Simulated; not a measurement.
# λ, α²F and ρ(T) of SrCuNi in the AlB2 type

Aim: how strongly do electrons couple to phonons in SrCuNi in the AlB2 type, and what resistivity does that give?

Calculated with an electronic-structure code; DFT PBEsol, scalar-relativistic, plane waves, PAW; PAW set soft_1.

This is a report of a sequence of runs, with most program output left out.

The structure was built from a prototype and need not be the compound's stable phase.

## (1) The starting structure

Symmetry: P-6m2, No. 187, hexagonal system. Conventional cell: a = 4.426 Å, b = 4.426 Å, c = 4.648 Å, α = 90.00°, β = 90.00°, γ = 120.00°. Nearest to Sr lie 6 Cu at 3.45 Å and 6 Ni at 3.45 Å. Cu has 3 Ni at 2.56 Å and 6 Sr at 3.45 Å nearest. Nearest to Ni lie 3 Cu at 2.56 Å and 6 Sr at 3.45 Å. Farther neighbours are not listed.

## (2) Rough relaxation

Large forces or a large pressure at the start call for a first relaxation with loose thresholds.

Contents of input.yaml:

```yaml
crystal:
  lattice:
    - [4.42624, 0.0, 0.0]
    - [-2.21312, 3.83323, 0.0]
    - [0.0, 0.0, 4.64755]
  atoms:
    - { symbol: Sr, position: [0.0, 0.0, 0.0] }
    - { symbol: Cu, position: [0.33333333, 0.66666667, 0.5] }
    - { symbol: Ni, position: [0.66666667, 0.33333333, 0.5] }
kpoints:
  mp_grid: { grid: [6, 6, 4] }
hamiltonian:
  xc: pbesol
  pseudopotentials: { kind: paw, paw: { folder: soft_1 }, xc_functional: pbe }
scf:
  occupations: { method: gaussian, width: 0.1 }
output:
  forces: true
  stress: true
  eigenvalues: true
relax:
  adjacent_minimum: "off"
  f_tol: 0.05
  max_steps: 80
  cell: { stress_tol: 0.5 }
```

The run is started by

```bash
> dft run input.yaml --threads 4 --pin off --max-ram 12288MiB --backend cpu --events-out ev --progress --plain --runs-dir out
```

The job ended after 6.7 s (4 threads of Intel Xeon 6975P-C (Granite Rapids), shared host; peak memory 0.5 GiB; 23 s of CPU time).

This run has no spin polarisation, although Ni can carry a moment.

The steps of the relaxation:

```csv
step,energy less that of the first step (eV),largest force component (eV/Å),pressure (GPa),volume (Å³)
1,0.0000,0.0000,-9.45,78.85
2,-0.4951,0.0000,-6.31,69.06
3,-0.6843,0.0000,0.66,59.95
4,-0.6871,0.0000,-0.14,60.48
5*,-0.6838,0.0000,-0.16,60.48
```

Relaxation steps marked * repeat the geometry before them on a plane-wave basis chosen anew for their cell, so energy and pressure can jump there.

Forces are held to the 12 operations that the run works with; a distortion that breaks them can't arise in this run.

```csv
"conventional cell, symmetrised",before,after,change
a (Å),4.426,4.098,-7.4 %
b (Å),4.426,4.098,-7.4 %
c (Å),4.648,4.159,-10.5 %
volume (Å³/atom),26.28,20.16,-23.3 %
```

The relaxed structure:

```cif
data_structure
_symmetry_space_group_name_H-M 'P 1'
_symmetry_Int_Tables_number 1
_cell_length_a 4.0978
_cell_length_b 4.0978
_cell_length_c 4.1589
_cell_angle_alpha 90.000
_cell_angle_beta 90.000
_cell_angle_gamma 120.000
_cell_volume 60.48
loop_
_atom_site_label
_atom_site_type_symbol
_atom_site_fract_x
_atom_site_fract_y
_atom_site_fract_z
_atom_site_occupancy
Sr1 Sr 0.00000 0.00000 0.00000 1
Cu2 Cu 0.33333 0.66667 0.50000 1
Ni3 Ni 0.66667 0.33333 0.50000 1
```

Numbers from this step:

* pressure: -0.1572 GPa
* volume per atom: 20.16 Å³/atom
* metallic on mesh: yes
* gap on the k-mesh: 0 eV

The largest force is now zero by symmetry and the largest stress component 0.18 GPa.

## (3) Relaxing cell and atoms

Lattice constant and positions set the bands and the force constants, so the cell is relaxed first.

input.yaml, the sections that differ from step 2:

```yaml
crystal:
  lattice:
    - [4.0977784765, 0.0, 0.0]
    - [-2.0488892383, 3.5487802598, 0.0]
    - [0.0, 0.0, 4.1588916542]
  atoms:
    - { symbol: Sr, position: [0.0, 0.0, 0.0] }
    - { symbol: Cu, position: [0.3333333333, 0.6666666667, 0.5] }
    - { symbol: Ni, position: [0.6666666667, 0.3333333333, 0.5] }
kpoints:
  mp_grid: { grid: [9, 9, 8] }
relax:
  adjacent_minimum: "off"
  f_tol: 0.005
  max_steps: 80
  cell: { stress_tol: 0.05 }
# hamiltonian, scf, output: as in step 2
```

The job ended after 13 s (4 threads; peak memory 0.54 GiB).

Step by step:

```csv
step,energy less that of the first step (eV),largest force component (eV/Å),pressure (GPa),volume (Å³)
1,0.0000,0.0000,-0.22,60.48
2,-0.0024,0.0000,-0.29,60.69
3,-0.0033,0.0000,0.14,60.39
4,-0.0033,0.0000,-0.01,60.53
5,-0.0032,0.0000,0.00,60.53
```

The log counts 1 steps on a newly chosen plane-wave basis, not all of them marked here; energy and pressure can jump at such steps.

```csv
"conventional cell, symmetrised",before,after,change
a (Å),4.098,4.070,-0.7 %
b (Å),4.098,4.070,-0.7 %
c (Å),4.159,4.218,+1.4 %
volume (Å³/atom),20.16,20.18,+0.1 %
```

The relaxed structure:

```
Sr Cu Ni
1.0
     4.07050    0.00000    0.00000
    -2.03525    3.52515    0.00000
     0.00000    0.00000    4.21813
Sr Cu Ni
1 1 1
Direct
  0.00000 0.00000 0.00000
  0.33333 0.66667 0.50000
  0.66667 0.33333 0.50000
```

This step gave:

```
pressure        : -0.004482 GPa
volume per atom : 20.18 Å³/atom
```

The largest force is now zero by symmetry and the largest stress component 0.0068 GPa.

## (4) Relaxing tightly for phonons

No force is left; the cell is relaxed once more with another smearing and tight thresholds.

input.yaml, the sections that differ from step 3:

```yaml
crystal:
  lattice:
    - [4.0704966414, 0.0, 0.0]
    - [-2.0352483207, 3.5251534975, 0.0]
    - [0.0, 0.0, 4.2181312024]
  atoms:
    - { symbol: Sr, position: [0.0, 0.0, 0.0] }
    - { symbol: Cu, position: [0.3333333333, 0.6666666667, 0.5] }
    - { symbol: Ni, position: [0.6666666667, 0.3333333333, 0.5] }
kpoints:
  mp_grid: { grid: [9, 9, 6] }
scf:
  occupations: { method: methfessel_paxton, width: 0.2 }
relax:
  adjacent_minimum: "off"
  f_tol: 0.001
  max_steps: 60
  cell: { stress_tol: 0.01 }
# hamiltonian, output: as in step 3
```

The job ended after 10 s (4 threads; peak memory 0.53 GiB).

Relaxation path:

```csv
step,energy less that of the first step (eV),largest force component (eV/Å),pressure (GPa),volume (Å³)
1,0.0000,0.0000,-0.03,60.53
2,-0.0011,0.0000,-0.19,60.78
3,-0.0015,0.0000,0.12,60.57
4,-0.0015,0.0000,0.00,60.67
5,-0.0015,0.0000,0.00,60.67
```

The log counts 1 steps on a newly chosen plane-wave basis, not all of them marked here; energy and pressure can jump at such steps.

```csv
"conventional cell, symmetrised",before,after,change
a (Å),4.070,4.055,-0.4 %
b (Å),4.070,4.055,-0.4 %
c (Å),4.218,4.261,+1.0 %
volume (Å³/atom),20.18,20.22,+0.2 %
```

Final coordinates:

```
Sr Cu Ni
1.0
     4.05466    0.00000    0.00000
    -2.02733    3.51144    0.00000
     0.00000    0.00000    4.26120
Sr Cu Ni
1 1 1
Direct
  0.00000 0.00000 0.00000
  0.33333 0.66667 0.50000
  0.66667 0.33333 0.50000
```

Numbers from this step:

```
pressure        : -0.002343 GPa
volume per atom : 20.22 Å³/atom
```

The largest force is now zero by symmetry and the largest stress component 0.0025 GPa, small enough for phonons.

## (5) Lattice stability: q 2×2×2, k 4×4×4

Couplings are defined for a stable lattice alone, so phonons come first.

Contents of input.yaml:

```yaml
crystal:
  lattice:
    - [4.0546597869, 0.0, 0.0]
    - [-2.0273298934, 3.5114383791, 0.0]
    - [0.0, 0.0, 4.2612008956]
  atoms:
    - { symbol: Sr, position: [0.0, 0.0, 0.0] }
    - { symbol: Cu, position: [0.3333333333, 0.6666666667, 0.5] }
    - { symbol: Ni, position: [0.6666666667, 0.3333333333, 0.5] }
kpoints:
  mp_grid: { grid: [4, 4, 4] }
hamiltonian:
  xc: pbesol
  pseudopotentials: { kind: paw, paw: { folder: soft_1 }, xc_functional: pbe }
scf:
  occupations: { method: methfessel_paxton, width: 0.2 }
output:
  eigenvalues: true
phonons:
  method: dfpt
  qmesh: [2, 2, 2]
  temperatures: { t_max: 1000, t_step: 50 }
  qpath:
    path:
      - [[0.0, 0.0, 0.0], [0.5, 0.0, 0.0], [0.33333333, 0.33333333, 0.0], [0.0, 0.0, 0.0], [0.0, 0.0, 0.5], [0.5, 0.0, 0.5], [0.33333333, 0.33333333, 0.5], [0.0, 0.0, 0.5]]
      - [[0.5, 0.0, 0.5], [0.5, 0.0, 0.0]]
      - [[0.33333333, 0.33333333, 0.5], [0.33333333, 0.33333333, 0.0]]
    npoints: 10
```

It took 21 s on 4 threads; peak memory 0.65 GiB; 73 s of CPU time.

Numbers from this step:

```yaml
zero_point_energy: 0.07346 eV/cell
share_of_imaginary_modes_in_the_plain_interpolation_between_solved_wavevectors: 0
highest_frequency_solved_or_plainly_interpolated: 238.6 cm⁻¹
debye_temperature_second_moment: 265 K
```

Solved on the 2×2×2 mesh alone; all other wavevectors are interpolated. The phonon branches at the labelled points (cm⁻¹):

```csv
point,branch 1,branch 2,branch 3,branch 4,branch 5,branch 6,branch 7,branch 8,branch 9
Γ,0,0,0,117,117,139,146,224,224
halfway,47,48,98,108,126,129,141,218,231
M,71,92,96,101,132,137,159,198,237
halfway,79,97,103,104,128,130,164,194,236
K,86,104,113,115,116,119,180,180,236
halfway,56,56,105,112,127,128,138,215,232
Γ,0,0,0,117,117,139,146,224,224
halfway,43,43,63,108,108,132,138,223,223
A,73,73,89,89,104,116,128,221,221
halfway,74,76,92,95,116,130,133,216,228
L,69,75,100,112,112,142,156,202,235
halfway,72,81,93,114,119,140,162,195,237
H,79,84,86,117,125,138,177,178,239
halfway,75,77,95,97,118,132,137,213,230
A,73,73,89,89,104,116,128,221,221
jump to L,69,75,100,112,112,142,156,202,235
halfway,73,85,98,98,127,139,158,200,236
M,71,92,96,101,132,137,159,198,237
jump to H,79,84,86,117,125,138,177,178,239
halfway,86,93,94,115,122,133,179,179,237
K,86,104,113,115,116,119,180,180,236
```

Lowest modes at the softest wavevector of the mesh. Modes at q = (0.500, 0.500, 0.500), with each element's share of the kinetic energy:

```csv
mode,frequency (cm⁻¹),Sr %,Cu %,Ni %
1,68.8,31,34,35
2,75.1,0,53,47
3,99.8,100,0,0
4,111.6,92,6,2
5,112.5,6,33,61
6,141.8,63,34,3
```

Displacements in mode 1 (68.8 cm⁻¹), the largest set to 1, in the home cell:
```
Sr1 -0.66  0.38  0.00
Cu2  0.00  0.00  0.94
Ni3  0.00  0.00 -1.00
```

Displacements in mode 5 (112.5 cm⁻¹), the largest set to 1, in the home cell:
```
Sr1  0.22 -0.13  0.00
Cu2  0.00  0.00 -0.70
Ni3  0.00  0.00 -1.00
```

Among the solved wavevectors the lowest mode, translations apart, is 68.8 cm⁻¹, so these are real on this k mesh.

## (6) Coupling and resistivity: q 2×2×2, k 4×4×4, scattering 8×8×8

The cheapest meshes give a first estimate and the cost of a run.

Changes to input.yaml since step 5:

```diff
@@ -28 +28,6 @@
     npoints: 10
+  electrical_resistivity:
+    mesh: [8, 8, 8]
+    temperatures: [20.0, 50.0, 77.0, 100.0, 150.0, 200.0, 300.0, 400.0, 600.0, 800.0]
+  superconductivity: { mesh: [8, 8, 8], eliashberg_equations: false }
+  electron_occupations: "off"
```

Elapsed: 37 s, on 4 threads; peak memory 0.81 GiB.

This step gave:

```
resistivity at 300 K                 : 9.878 μΩ cm, mean of the axes
coupling constant λ                  : 0.117
density of states at the Fermi level : 0.9422 states/eV a spin and cell
log mean phonon energy ħω_log        : 14.42 meV
transport coupling constant λ_tr     : 0.1284, 0.1284, 0.1733 (xx, yy, zz)
Drude plasma energy                  : 4.672, 4.672, 3.367 eV (xx, yy, zz)
resistivity times mean free path     : 10.63, 10.63, 29.22 × 10⁻¹⁶ Ω m² (xx, yy, zz)
second-moment phonon energy ħω₂      : 17.57 meV
```

The Eliashberg function α²F has structure finer than the step of the table below, so its rows give means over 0.5 meV, whole bins alone (the curve runs from 0.115 to 29.4 meV). Peaks (meV: height): α²F 9.11: 0.102, 12.11: 0.0682, 16.03: 0.0745, 24.80: 0.0926, 27.34: 0.0952, 29.18: 0.241; α²F tr 9.11: 0.134, 12.11: 0.105, 16.03: 0.116, 24.80: 0.091, 29.18: 0.302.

The Eliashberg function α²F by phonon energy; means over each step:

```csv
phonon energy (meV),α²F,α²F tr
1.5,0,0
2.0,3.5e-5,3.5e-5
2.5,1.5e-4,1.1e-4
3.0,4.1e-4,3.1e-4
3.5,8.3e-4,7.3e-4
4.0,0.00133,0.00116
4.5,0.00190,0.00168
5.0,0.00256,0.00227
5.5,0.00327,0.00305
6.0,0.00438,0.00420
6.5,0.00596,0.00587
7.0,0.00799,0.00807
7.5,0.0113,0.0117
8.0,0.0172,0.0188
8.5,0.0338,0.0411
9.0,0.0826,0.108
9.5,0.0660,0.0840
10.0,0.0390,0.0457
10.5,0.0272,0.0330
11.0,0.0257,0.0339
11.5,0.0341,0.0460
12.0,0.0556,0.0832
12.5,0.0469,0.0697
13.0,0.0428,0.0660
13.5,0.0489,0.0780
14.0,0.0483,0.0744
14.5,0.0533,0.0790
15.0,0.0585,0.0802
15.5,0.0508,0.0762
16.0,0.0656,0.101
16.5,0.0559,0.0821
17.0,0.0420,0.0610
17.5,0.0332,0.0450
18.0,0.0172,0.0221
18.5,0.0154,0.0192
19.0,0.0184,0.0226
19.5,0.0248,0.0299
20.0,0.00774,0.00888
20.5,0.00492,0.00532
21.0,0.00299,0.00309
21.5,2.5e-4,2.6e-4
22.0,0,0
22.5,0,0
23.0,0.00167,0.00151
23.5,0.00882,0.00832
24.0,0.0150,0.0145
24.5,0.0443,0.0431
25.0,0.0782,0.0746
25.5,0.0608,0.0533
26.0,0.0591,0.0465
26.5,0.0595,0.0420
27.0,0.0719,0.0409
27.5,0.0800,0.0325
28.0,0.0563,0.0371
28.5,0.0709,0.0736
29.0,0.145,0.176
```

Resistivity, by row:

```csv
T (K),ρ_xx (μΩ cm),ρ_yy,ρ_zz,"ρ by Ziman's lowest order, mean","ρ by relaxation times, mean",within 2 % of the coarser mesh
20,0.01563,0.01563,0.04228,0.04651,0.02674,no
50,0.3705,0.3705,1.243,0.8297,0.6676,no
77,0.9687,0.9687,3.033,1.886,1.654,no
100,1.548,1.548,4.591,2.822,2.548,no
150,2.819,2.819,7.832,4.82,4.452,no
200,4.047,4.047,10.91,6.748,6.274,no
300,6.42,6.42,16.8,10.48,9.776,no
400,8.761,8.761,22.49,14.14,13.2,no
600,13.5,13.5,33.54,21.41,19.96,no
800,18.39,18.39,44.19,28.7,26.69,no
```

By its own test the run is not converged in the mesh. λ = 0.117 and 9.88 μΩ cm at 300 K. The run's own test puts 13 % between its two finest meshes on the component of the resistivity at 300 K that moves most, so it is not converged. By the run's own test λ moves by 289 % between its two finest scattering meshes.

## (7) Coupling and resistivity: q 3×3×2, k 6×6×6, scattering 12×12×8

The next rung changes the q mesh, which sets the reach of the force constants and couplings; the k mesh of the density and its response; the scattering mesh, which samples the Fermi surface; the phonon self-energy between the q points, now taken in.

Changes to input.yaml since step 6:

```diff
@@ -10,3 +10,3 @@
 kpoints:
-  mp_grid: { grid: [4, 4, 4] }
+  mp_grid: { grid: [6, 6, 6] }
 hamiltonian:
@@ -20,3 +20,3 @@
   method: dfpt
-  qmesh: [2, 2, 2]
+  qmesh: [3, 3, 2]
   temperatures: { t_max: 1000, t_step: 50 }
@@ -29,5 +29,4 @@
   electrical_resistivity:
-    mesh: [8, 8, 8]
+    mesh: [12, 12, 8]
     temperatures: [20.0, 50.0, 77.0, 100.0, 150.0, 200.0, 300.0, 400.0, 600.0, 800.0]
-  superconductivity: { mesh: [8, 8, 8], eliashberg_equations: false }
-  electron_occupations: "off"
+  superconductivity: { mesh: [12, 12, 8] }
```

The job ended after 4.3 min (4 threads; peak memory 4.8 GiB).

This step gave:

```
zero point energy                                 : 0.07538 eV/cell
highest frequency, solved or plainly interpolated : 246.4 cm⁻¹
Debye temperature (second moment)                 : 273 K
resistivity at 300 K                              : 8.44 μΩ cm, mean of the axes
coupling constant λ                               : 0.1025
density of states at the Fermi level              : 0.8277 states/eV a spin and cell
log mean phonon energy ħω_log                     : 14.66 meV
transport coupling constant λ_tr                  : 0.1064, 0.1064, 0.15 (xx, yy, zz)
Drude plasma energy                               : 4.609, 4.609, 3.429 eV (xx, yy, zz)
resistivity times mean free path                  : 11.35, 11.35, 28.76 × 10⁻¹⁶ Ω m² (xx, yy, zz)
second-moment phonon energy ħω₂                   : 17.81 meV
```

The Eliashberg function α²F has structure finer than the step of the table below, so its rows give means over 1 meV, whole bins alone (the curve runs from 0.119 to 30.3 meV). Peaks (meV: height): α²F 9.6: 0.13, 16.3: 0.089; α²F tr 9.6: 0.149, 16.3: 0.143.

The Eliashberg function α²F by phonon energy; means over each step:

```csv
phonon energy (meV),α²F,α²F tr
1,0,0
2,7.2e-5,3.6e-5
3,4.1e-4,2.5e-4
4,9.0e-4,6.6e-4
5,0.00165,0.00136
6,0.00286,0.00266
7,0.00557,0.00549
8,0.0111,0.0112
9,0.0395,0.0449
10,0.0634,0.0710
11,0.0285,0.0343
12,0.0450,0.0617
13,0.0397,0.0570
14,0.0447,0.0655
15,0.0501,0.0704
16,0.0548,0.0831
17,0.0452,0.0620
18,0.0254,0.0331
19,0.0147,0.0177
20,0.0166,0.0176
21,0.00491,0.00510
22,0.00140,0.00147
23,7.6e-4,7.4e-4
24,0.00635,0.00641
25,0.0426,0.0410
26,0.0353,0.0314
27,0.0282,0.0210
28,0.0273,0.0177
29,0.0311,0.0173
```

By its own test the run is not converged in the mesh. λ = 0.102 and 8.44 μΩ cm at 300 K, against 0.117 and 9.88 in the run with q 2×2×2, k 4×4×4, scattering 8×8×8 (-12.4 % and -14.6 %). By the run's own test λ moves by 8 % between its two finest scattering meshes.

## (8) Electron–phonon run: scattering mesh 18×18×12

The next rung changes the scattering mesh, which samples the Fermi surface.

Changes to input.yaml since step 7:

```diff
@@ -29,4 +29,4 @@
   electrical_resistivity:
-    mesh: [12, 12, 8]
+    mesh: [18, 18, 12]
     temperatures: [20.0, 50.0, 77.0, 100.0, 150.0, 200.0, 300.0, 400.0, 600.0, 800.0]
-  superconductivity: { mesh: [12, 12, 8] }
+  superconductivity: { mesh: [18, 18, 12] }
```

The job ended after 4.6 min (4 threads; peak memory 4.9 GiB; 18 min of CPU time).

This step gave:

```yaml
resistivity_at_300_k: 8.321 μΩ cm, mean of the axes
coupling_constant_lambda: 0.1026
density_of_states_at_the_fermi_level: 0.8049 states/eV a spin and cell
log_mean_phonon_energy_omega_log: 14.53 meV
transport_coupling_constant_lambda_tr: 0.1049, 0.1049, 0.1407 (xx, yy, zz)
drude_plasma_energy: 4.643, 4.643, 3.358 eV (xx, yy, zz)
resistivity_times_mean_free_path: 11.27, 11.27, 29.7 × 10⁻¹⁶ Ω m² (xx, yy, zz)
second_moment_phonon_energy_omega: 17.72 meV
```

Phonon-limited, linearised Boltzmann equation on a 18x18x12 mesh. Table of resistivity by temperature; values in μΩ cm:

```csv
temperature (K),along x,along z
20,0.0118,0.0261
50,0.318,0.958
77,0.829,2.43
100,1.32,3.73
150,2.40,6.43
200,3.44,9.01
300,5.47,14.0
400,7.48,19.0
600,11.6,29.0
800,16.0,39.0
```

By its own test the run is not converged in the mesh. λ = 0.103 and 8.32 μΩ cm at 300 K, against 0.102 and 8.44 in the run with q 3×3×2, k 6×6×6, scattering 12×12×8 (+0.1 % and -1.4 %). The run's own test puts 16 % between its two finest meshes on the component of the resistivity at 300 K that moves most, more than that change.

(Part 1 of 2 ends here.)

[Logs are printed without paths, hosts, clocks, repeated set-up lines and the standing remarks that a program may print on its own settings, such as how far it seeks lower states.]

[Hosts, paths, dates, database ids (printed as entryN), source tags and the programs' standing remarks are cut or masked in the printed files.]
